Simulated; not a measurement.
## What other settings do to the phonons of Sn2SeO (built on the sites of a database entry of SnSe)

Which inputs matter for the phonons of Sn2SeO (built on the sites of a database entry of SnSe), and which break the run?

Main program and level: unnamed code; DFT LDA, scalar-relativistic, plane waves, PAW.

Most raw output is cut from this account.

The structure was built from a prototype and need not be the compound's stable phase.

**1. The starting structure**

Symmetry: Amm2, No. 38, orthorhombic system. Conventional cell: a = 3.897 Å, b = 3.970 Å, c = 10.707 Å, α = 90.00°, β = 90.00°, γ = 90.00°. Sn has 3 Se at 2.74 to 3.28 Å and 4 O at 2.83 Å nearest. Sn has 1 O at 2.04 Å and 4 Se at 2.79 Å nearest. Se has 7 Sn at 2.74 to 3.28 Å nearest. O has 1 Sn at 2.04 Å nearest. Farther neighbours and most contacts between anions are not listed.

**2. Modes at Γ**

The cell comes from relaxations at this level that are not shown. The zone centre is the only wavevector solved here; it holds the modes that light can see, as far as symmetry allows. No field response is asked, since the mesh shows no gap.

Input file input.yaml:

```yaml
crystal:
  lattice:
    - [1.9848302533, -5.3535176757, 0.0]
    - [1.9848302533, 5.3535176757, 0.0]
    - [0.0, 0.0, 3.8965696267]
  atoms:
    - { symbol: Sn, position: [0.8859245316, 0.1140754684, 0.25] }
    - { symbol: Sn, position: [0.1467730621, 0.8532269379, 0.75] }
    - { symbol: Se, position: [0.6299681495, 0.3700318505, 0.25] }
    - { symbol: O, position: [0.3373342566, 0.6626657434, 0.75] }
kpoints:
  mp_grid: { grid: [12, 12, 12] }
hamiltonian:
  xc: lda
scf:
  occupations: { method: methfessel_paxton, width: 0.2 }
output:
  eigenvalues: true
phonons:
  method: dfpt
```

The run is started by

```bash
dft run input.yaml --threads 8 --pin off --max-ram 14336MiB --backend cpu --events-out ev --progress --plain --runs-dir out
```

It took 4.6 min on 8 threads of Arm Neoverse N1, shared host; peak memory 2.8 GiB.

This step gave:

| Item | Value |
| --- | --- |
| volume per atom | 20.70 Å³ |
| gap on the k-mesh | 0 eV |
| sum-rule residual before enforcement | 1.35e-5 eV/Å² |
| point group | mm2 |
| highest optical mode at the zone centre (no LO-TO term) | 474.8 cm⁻¹ |
| lowest optical zone-centre mode | -177.9 cm⁻¹ |

Patterns of degenerate modes are one choice out of their space. The modes at Γ (shares of kinetic energy by element, %) (negative means imaginary):

```csv
mode,frequency (cm⁻¹),symmetry,Sn %,Se %,O %
1,-177.9,B1,30,4,66
2,-169.2,B2,31,3,66
3,0.0,acoustic,71,24,5
4,0.0,acoustic,71,24,5
5,0.0,acoustic,71,24,5
6,98.9,B1,55,16,28
7,99.2,A1,50,46,4
8,100.1,B2,73,2,25
9,134.4,A1,68,30,2
10,149.7,B1,43,56,0
11,153.2,B2,24,71,4
12,474.8,A1,10,0,89
```

Displacements in mode 1 (-177.9 cm⁻¹), the largest set to 1:
```
Sn1  0.00  0.00 -0.24
Sn2  0.00  0.00  0.04
Se3  0.00  0.00  0.11
O4   0.00  0.00  1.00
```

Displacements in mode 8 (100.1 cm⁻¹), the largest set to 1:
```
Sn1 -0.42  0.00  0.00
Sn2  0.47  0.00  0.00
Se3  0.13  0.00  0.00
O4  -1.00  0.00  0.00
```

Before it was imposed, the acoustic sum rule was missed by 1.4e-5 eV/Å². Small misses are needed for a sound result but don't prove that mesh and cutoff are converged. The lowest optical mode is imaginary, 177.9i cm⁻¹, so the energy falls along it.

**3. Test: a path without a q mesh**

The change under test: a path without a q mesh. Against the base run the input also has a cap on SCF iterations.

Changes to input.yaml since step 2:

```diff
@@ -16,2 +16,3 @@
   occupations: { method: methfessel_paxton, width: 0.2 }
+  max_iter: 70
 output:
@@ -20 +21,2 @@
   method: dfpt
+  qpath: { path: [[0, 0, 0], [0.5, 0, 0]], npoints: 10 }
```

Elapsed: 0.03 s, on 8 threads; peak memory 0.034 GiB.

The input was rejected at the start.

The program's message: “Error: invalid value for `phonons.qpath`: set with method: dfpt but no qmesh — the dispersion is interpolated from the force constants that qmesh's solves give; without qmesh the run has at most the z …”

The fault put into the input: a path without a q mesh.

**4. Test: a typed displacement of 0.0005 Å**

The change under test: a typed displacement of 0.0005 Å. A short step drowns in force noise and a long one picks up anharmonic terms. Against the base run the input also has finite displacements, to which this key belongs, in place of linear response, in the unit cell.

Changes to input.yaml since step 3:

```diff
@@ -16,3 +16,2 @@
   occupations: { method: methfessel_paxton, width: 0.2 }
-  max_iter: 70
 output:
@@ -20,3 +19,4 @@
 phonons:
-  method: dfpt
-  qpath: { path: [[0, 0, 0], [0.5, 0, 0]], npoints: 10 }
+  method: fd
+  supercell: [1, 1, 1]
+  amplitude: 0.0005
```

Run time: 4.9 min. Hardware: 8 threads; peak memory 1.4 GiB.

This step gave:

| Quantity | Value |
| --- | --- |
| sum-rule residual before enforcement | 5.57e-4 eV/Å² |

Patterns of degenerate modes are one choice out of their space. Modes at Γ, with each element's share of the kinetic energy (negative means imaginary):

(Unchanged from step 2.)

With finite displacements and a typed displacement of 0.0005 Å in place of linear response, the modes at Γ move by less than 0.1 cm⁻¹.

**5. Results**

```
highest optical mode at the zone centre (no LO-TO term), base                             : 475 cm⁻¹
lowest optical zone-centre mode, base                                                     : -178 cm⁻¹
highest optical mode at the zone centre (no LO-TO term), a typed displacement of 0.0005 Å : 475 cm⁻¹
lowest optical zone-centre mode, a typed displacement of 0.0005 Å                         : -178 cm⁻¹
```

In words: With a path without a q mesh the run was refused at the start: a path without a q mesh. With finite displacements and a typed displacement of 0.0005 Å in place of linear response, the modes at Γ move by less than 0.1 cm⁻¹. The base run itself has imaginary modes: it ran to its end, but the structure is not a minimum. With no gap, or one that is small against the smearing, the frequencies hang on the k mesh and the smearing, most of all near Kohn anomalies. Spin-orbit coupling is left out, which can matter for the heavy elements here. The starting cell was built on a prototype and not taken from a measurement, so the phase need not exist. These are harmonic frequencies at zero temperature: anharmonic shifts, linewidths and thermal expansion are left out.

[Logs are printed without paths, hosts, clocks, repeated set-up lines and the standing remarks that a program may print on its own settings, such as how far it seeks lower states.]

[Hosts, paths, dates, database ids (printed as entryN), source tags and the programs' standing remarks are cut or masked in the printed files.]
